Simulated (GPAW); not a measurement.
**Local fields in the sheet polarisability of CdSe (honeycomb monolayer)**

Aim: the sheet polarisability of CdSe (honeycomb monolayer), with and without local fields.

Method: LDA and many-body steps on it, plane waves, in GPAW 26.7.0.

## Step 1: The structure

The cell holds 2 atoms: 1 Cd and 1 Se. Cell: a = 4.301 Å, b = 4.301 Å, c = 11.400 Å, α = 90.0°, β = 90.0°, γ = 120.0°. Vacuum lies along c.

Coordinates:

```cif
data_structure
_symmetry_space_group_name_H-M 'P 1'
_symmetry_Int_Tables_number 1
_cell_length_a 4.3011
_cell_length_b 4.3011
_cell_length_c 11.4000
_cell_angle_alpha 90.000
_cell_angle_beta 90.000
_cell_angle_gamma 120.000
_cell_volume 182.64
loop_
_atom_site_label
_atom_site_type_symbol
_atom_site_fract_x
_atom_site_fract_y
_atom_site_fract_z
_atom_site_occupancy
Cd1 Cd 0.33333 0.66667 0.48553 1
Se2 Se 0.66667 0.33333 0.51448 1
```

The structure was relaxed with LDA. The runs that relaxed it are not among those shown.

## Step 2: Empty states on the mesh, 12×12×1 mesh, 242 bands

This step: GPAW 26.7.0; DFT, LDA, plane waves, PAW.

The sums over transitions need many empty states on a uniform mesh; this step solves for them.

File run.py:

```python
import json
import numpy as np
from gpaw.mpi import world
from gpaw import GPAW

calc = GPAW('gs.gpw').fixed_density(kpts={'size': (12, 12, 1), 'gamma': True},
    nbands=282,
    convergence={'bands': 242},
    txt='nscf.txt')
calc.write('full.gpw', mode='all')
res = {}
kpts = calc.get_ibz_k_points()
res['kpts'] = kpts
res['eigenvalues'] = [calc.get_eigenvalues(kpt=k) for k in range(len(kpts))]
res['n_electrons'] = calc.get_number_of_electrons()

if world.rank == 0:
    with open('result.json', 'w') as f:
        json.dump(res, f, default=lambda x: x.tolist())
```

Launch:

```sh
> mpirun -n 4 gpaw python run.py
```

Numbers of over 12 decimals in the logs are rounded to 6 here.

What it wrote:

```text
Diagonalizing LCAO Hamiltonian
Converting LCAO to pw mode
convergence criteria:
- Maximum integral of absolute [eigenst]ate change: 4e-08 eV^2 / valence electron
maximum number of iterations: 100

SCF iterations
|iter     |     time |      energy | eigst |  dens |
|iter:   1|  |             | +4.59 |       |
|iter:   2|  |             | +3.40 |       |
|iter:   3|  |             | +2.37 |       |
[...]
|iter:  14|  |             | -6.65 |       |
|iter:  15|  |             | -7.14 |       |
|iter:  16|  |             | -7.43c|       |
SCF steps: 16
  __  _  _
 | _ |_)|_||  |
 |__||  | ||/\| - 26.7.0

Input parameters:
  mode=PW(ecut=450.000000),
  convergence={'bands': 242},
  gpts=array([24, 24, 56]),
  kpts=MonkhorstPack(size=(12, 12, 1), gamma=True),
  maxiter=100,
  nbands=282,
  occupations=Occupations(name='fermi-dirac', width=0.001, fixmagmom=False),
  parallel={},
  xc=XC(name='LDA')
# Writing to full.gpw (mode='all')
  [... matrices ...]

timing:  # [seconds]
  Total: 0.110  # ━━━━━━━━━━━━━━━━━━━━━━━━━━━━━━━━━━━━━━━━━━━━━━━━━━━━━━━━━━━
```

Run time: 3.8 min. Hardware: 4 MPI ranks of Arm Neoverse V1, shared host; peak memory 1.3 GiB; 15 min of CPU time.

Numbers from this step:

| Item | Value |
| --- | --- |
| gap | 1.195 eV |
| k of the valence top | 0, 0, 0 |
| k of the conduction bottom | 0, 0, 0 |
| least direct gap | 1.195 eV |
| k points computed | 19 |
| lowest point of the top converged band, above the valence top | 67.3703 eV |

On this mesh the gap is 1.195 eV.

## Step 3: RPA response

The response function is computed on a frequency grid, with local fields up to the given cutoff.

This step: linear response, RPA, on LDA, plane waves, PAW.

File run.py:

```python
import json
import numpy as np
from gpaw.mpi import world
from gpaw.response.df import DielectricFunction

df = DielectricFunction('full.gpw',
    ecut=50,
    nbands=242,
    eta=0.2,
    frequencies={'type': 'nonlinear', 'domega0': 0.05, 'omega2': 10.0},
    intraband=False,
    truncation='2D',
    txt='df.txt')
res = {'optical': {}, 'eels': []}
for d in 'x':
    y0, y = df.get_polarizability(direction=d, xc='RPA', filename=None)
    res['optical'][d] = [y0.real, y0.imag, y.real, y.imag]
res['w'] = df.get_frequencies()
for q_c in [[0.0833333333, 0, 0], [0.25, 0, 0], [0.5, 0, 0], [0.75, 0, 0], [1.25, 0, 0]]:
    res['eels'].append(df.get_eels_spectrum(q_c=q_c, xc='RPA', filename=None))

if world.rank == 0:
    with open('result.json', 'w') as f:
        json.dump(res, f, default=lambda x: x.tolist())
```

Launch:

```sh
> mpirun -n 4 gpaw python run.py
```

What it wrote:

```text
Using integrator: PointIntegrator
NonLinearFrequencyDescriptor(from 0.000 to 82.956 eV, 375 points)
Nonperiodic BCs:  [False False  True]
Using integrator: PointIntegrator
NonLinearFrequencyDescriptor(from 0.000 to 82.956 eV, 375 points)
Nonperiodic BCs:  [False False  True]

Calculating chi0 body with:
    Ground state adapter containing:
    Number of spins: 1
    Number of kpoints: 144
    Number of irreducible kpoints: 19
    Number of completely occupied states: 9
    Number of partially occupied states: 9
    Occupied states memory: 4.4296875 M / cpu

    Linear response parametrization:
    q_c: [0.0, 0.0, 0.0]
    Number of frequency points: 375
    Planewave cutoff: 50.0
    Number of bands: 242
    Number of planewaves: 151
    Broadening (eta): 0.2
    comm.size: 4
    kncomm.size: 4
    blockcomm.size: 1

    Memory estimate of potentially large arrays:
        chi0_wGG: 130.468369 M / cpu
Integrating chi0 body.

Symmetries of q_c:
    Direct symmetries (Uq -> q): 6
    Indirect symmetries (TUq -> q): 6
In total 12 allowed symmetries.

  [... matrices ...]
19 groups of equivalent kpoints. 86.805556% reduction.

Integral kind: spectral function

Calculating chi0 optical extensions with:
    Ground state adapter containing:
    Number of spins: 1
    Number of kpoints: 144
    Number of irreducible kpoints: 19
    Number of completely occupied states: 9
    Number of partially occupied states: 9
    Occupied states memory: 4.4296875 M / cpu

    Linear response parametrization:
    Number of frequency points: 375
    Planewave cutoff: 50.0
    Number of bands: 242
    Number of planewaves: 151
    Broadening (eta): 0.2
Integrating chi0 head and wings.

Symmetries of q_c:
    Direct symmetries (Uq -> q): 6
    Indirect symmetries (TUq -> q): 6
In total 12 allowed symmetries.

  [... matrices ...]
19 groups of equivalent kpoints. 86.805556% reduction.

Integral kind: spectral function wings

Calculating chi0 body with:
    Ground state adapter containing:
    Number of spins: 1
    Number of kpoints: 144
    Number of irreducible kpoints: 19
    Number of completely occupied states: 9
    Number of partially occupied states: 9
    Occupied states memory: 4.4296875 M / cpu

    Linear response parametrization:
    q_c: [0.0833333333, 0.0, 0.0]
    Number of frequency points: 375
    Planewave cutoff: 50.0
    Number of bands: 242
    Number of planewaves: 153
    Broadening (eta): 0.2
    comm.size: 4
    kncomm.size: 4
    blockcomm.size: 1

    Memory estimate of potentially large arrays:
        chi0_wGG: 133.947372 M / cpu
Integrating chi0 body.

Symmetries of q_c:
    Direct symmetries (Uq -> q): 2
    Indirect symmetries (TUq -> q): 0
In total 2 allowed symmetries.

  [... matrices ...]
78 groups of equivalent kpoints. 45.833333% reduction.

Integral kind: spectral function

[... 4 further calls ...]
```

Run time: 2.5 min. Hardware: 4 MPI ranks; peak memory 2.7 GiB; 10 min of CPU time.

This step gave:

| Item | Value |
| --- | --- |
| static polarisability of the sheet (Å) | 2.619 |
| the same without local fields | 2.875 |

The static value is 2.62.

The Im polarisability of the sheet has structure finer than the step of the table below, so its rows give means over 2 eV, whole bins alone (the curve runs from 0 to 39.8 eV). Peaks (eV: height): xx, no local fields 1.2: 2.14, 1.8: 2.23, 2.8: 1.73, 4.4: 3.58, 6.6: 1.85; xx, local fields 1.2: 2.09, 1.8: 2.13, 2.8: 1.60, 4.6: 3.11, 6.6: 1.46.

RPA, broadening 0.2 eV. Table of Im polarisability of the sheet by photon energy; means over each step:

```
photon energy (eV)  xx, no local fields (Å)  xx, local fields (Å)
                 2                     1.55                  1.47
                 4                     2.52                  2.11
                 6                     1.81                  1.53
                 8                    0.876                 0.815
                10                    0.442                 0.408
                12                    0.318                 0.317
                14                    0.175                 0.186
                16                    0.150                 0.143
                18                    0.115                 0.136
                20                   0.0945                 0.110
                22                   0.0767                0.0914
                24                   0.0606                0.0790
                26                   0.0516                0.0653
                28                   0.0484                0.0582
                30                   0.0440                0.0534
                32                   0.0413                0.0438
                34                   0.0329                0.0347
                36                   0.0306                0.0295
                38                   0.0274                0.0251
```

## Step 4: RPA response, local-field cutoff (12×12×1 mesh, 242 bands, screening to 15 eV, broadening 0.2 eV)

Edit run.py of step 3 so:

```diff
@@ -6,3 +6,3 @@
 df = DielectricFunction('full.gpw',
-    ecut=50,
+    ecut=15,
     nbands=242,
@@ -18,3 +18,3 @@
 res['w'] = df.get_frequencies()
-for q_c in [[0.0833333333, 0, 0], [0.25, 0, 0], [0.5, 0, 0], [0.75, 0, 0], [1.25, 0, 0]]:
+for q_c in [[0.5, 0, 0]]:
     res['eels'].append(df.get_eels_spectrum(q_c=q_c, xc='RPA', filename=None))
```

Launch:

```sh
> mpirun -n 4 gpaw python run.py
```

What it wrote:

```text
Using integrator: PointIntegrator
NonLinearFrequencyDescriptor(from 0.000 to 82.956 eV, 375 points)
Nonperiodic BCs:  [False False  True]
Using integrator: PointIntegrator
NonLinearFrequencyDescriptor(from 0.000 to 82.956 eV, 375 points)
Nonperiodic BCs:  [False False  True]

Calculating chi0 body with:
    Ground state adapter containing:
    Number of spins: 1
    Number of kpoints: 144
    Number of irreducible kpoints: 19
    Number of completely occupied states: 9
    Number of partially occupied states: 9
    Occupied states memory: 4.4296875 M / cpu

    Linear response parametrization:
    q_c: [0.0, 0.0, 0.0]
    Number of frequency points: 375
    Planewave cutoff: 15.0
    Number of bands: 242
    Number of planewaves: 25
    Broadening (eta): 0.2
    comm.size: 4
    kncomm.size: 4
    blockcomm.size: 1

    Memory estimate of potentially large arrays:
        chi0_wGG: 3.576279 M / cpu
Integrating chi0 body.

Symmetries of q_c:
    Direct symmetries (Uq -> q): 6
    Indirect symmetries (TUq -> q): 6
In total 12 allowed symmetries.

  [... matrices ...]
19 groups of equivalent kpoints. 86.805556% reduction.

Integral kind: spectral function

Calculating chi0 optical extensions with:
    Ground state adapter containing:
    Number of spins: 1
    Number of kpoints: 144
    Number of irreducible kpoints: 19
    Number of completely occupied states: 9
    Number of partially occupied states: 9
    Occupied states memory: 4.4296875 M / cpu

    Linear response parametrization:
    Number of frequency points: 375
    Planewave cutoff: 15.0
    Number of bands: 242
    Number of planewaves: 25
    Broadening (eta): 0.2
Integrating chi0 head and wings.

Symmetries of q_c:
    Direct symmetries (Uq -> q): 6
    Indirect symmetries (TUq -> q): 6
In total 12 allowed symmetries.

  [... matrices ...]
19 groups of equivalent kpoints. 86.805556% reduction.

Integral kind: spectral function wings

Calculating chi0 body with:
    Ground state adapter containing:
    Number of spins: 1
    Number of kpoints: 144
    Number of irreducible kpoints: 19
    Number of completely occupied states: 9
    Number of partially occupied states: 9
    Occupied states memory: 4.4296875 M / cpu

    Linear response parametrization:
    q_c: [0.5, 0.0, 0.0]
    Number of frequency points: 375
    Planewave cutoff: 15.0
    Number of bands: 242
    Number of planewaves: 24
    Broadening (eta): 0.2
    comm.size: 4
    kncomm.size: 4
    blockcomm.size: 1

    Memory estimate of potentially large arrays:
        chi0_wGG: 3.2958984375 M / cpu
Integrating chi0 body.

Symmetries of q_c:
    Direct symmetries (Uq -> q): 2
    Indirect symmetries (TUq -> q): 2
In total 4 allowed symmetries.

  [... matrices ...]
43 groups of equivalent kpoints. 70.138889% reduction.

Integral kind: spectral function
```

Wall time 30 s (4 MPI ranks); peak memory 1.6 GiB.

Numbers from this step:

| Property | Result |
| --- | --- |
| static polarisability of the sheet (Å) | 2.684 |
| the same without local fields | 2.875 |

The static value is 2.68.

## Step 5: RPA response, fewer bands (12×12×1 mesh, 11 bands, screening to 50 eV, broadening 0.2 eV)

Edit run.py of step 4 so:

```diff
@@ -6,4 +6,4 @@
 df = DielectricFunction('full.gpw',
-    ecut=15,
-    nbands=242,
+    ecut=50,
+    nbands=11,
     eta=0.2,
@@ -18,3 +18,3 @@
 res['w'] = df.get_frequencies()
-for q_c in [[0.5, 0, 0]]:
+for q_c in []:
     res['eels'].append(df.get_eels_spectrum(q_c=q_c, xc='RPA', filename=None))
```

Launch:

```sh
> mpirun -n 4 gpaw python run.py
```

What it wrote:

```text
Using integrator: PointIntegrator
NonLinearFrequencyDescriptor(from 0.000 to 18.117 eV, 208 points)
Nonperiodic BCs:  [False False  True]
Using integrator: PointIntegrator
NonLinearFrequencyDescriptor(from 0.000 to 18.117 eV, 208 points)
Nonperiodic BCs:  [False False  True]

Calculating chi0 body with:
    Ground state adapter containing:
    Number of spins: 1
    Number of kpoints: 144
    Number of irreducible kpoints: 19
    Number of completely occupied states: 9
    Number of partially occupied states: 9
    Occupied states memory: 4.4296875 M / cpu

    Linear response parametrization:
    q_c: [0.0, 0.0, 0.0]
    Number of frequency points: 208
    Planewave cutoff: 50.0
    Number of bands: 11
    Number of planewaves: 151
    Broadening (eta): 0.2
    comm.size: 4
    kncomm.size: 4
    blockcomm.size: 1

    Memory estimate of potentially large arrays:
        chi0_wGG: 72.366455078125 M / cpu
Integrating chi0 body.

Symmetries of q_c:
    Direct symmetries (Uq -> q): 6
    Indirect symmetries (TUq -> q): 6
In total 12 allowed symmetries.

  [... matrices ...]
19 groups of equivalent kpoints. 86.805556% reduction.

Integral kind: spectral function

Calculating chi0 optical extensions with:
    Ground state adapter containing:
    Number of spins: 1
    Number of kpoints: 144
    Number of irreducible kpoints: 19
    Number of completely occupied states: 9
    Number of partially occupied states: 9
    Occupied states memory: 4.4296875 M / cpu

    Linear response parametrization:
    Number of frequency points: 208
    Planewave cutoff: 50.0
    Number of bands: 11
    Number of planewaves: 151
    Broadening (eta): 0.2
Integrating chi0 head and wings.

Symmetries of q_c:
    Direct symmetries (Uq -> q): 6
    Indirect symmetries (TUq -> q): 6
In total 12 allowed symmetries.

  [... matrices ...]
19 groups of equivalent kpoints. 86.805556% reduction.

Integral kind: spectral function wings
```

Wall time 4.6 s (4 MPI ranks); peak memory 1.4 GiB; 18 s of CPU time.

Numbers from this step:

* static polarisability of the sheet (Å): 2.361
* the same without local fields: 2.524

(Part 1 of 2 ends here.)

[Paths, hosts, dates, memory and timing lines, banners, echoed tables and standing remarks are left out of the program output.]

[Logs are printed without paths, hosts, clocks, repeated set-up lines and the standing remarks that a program may print on its own settings, such as how far it seeks lower states.]

[Runs of the session that timed out or met a known fault of the program may be left out.]

[Hosts, paths, dates, database ids (printed as entryN), source tags and the programs' standing remarks are cut or masked in the printed files.]
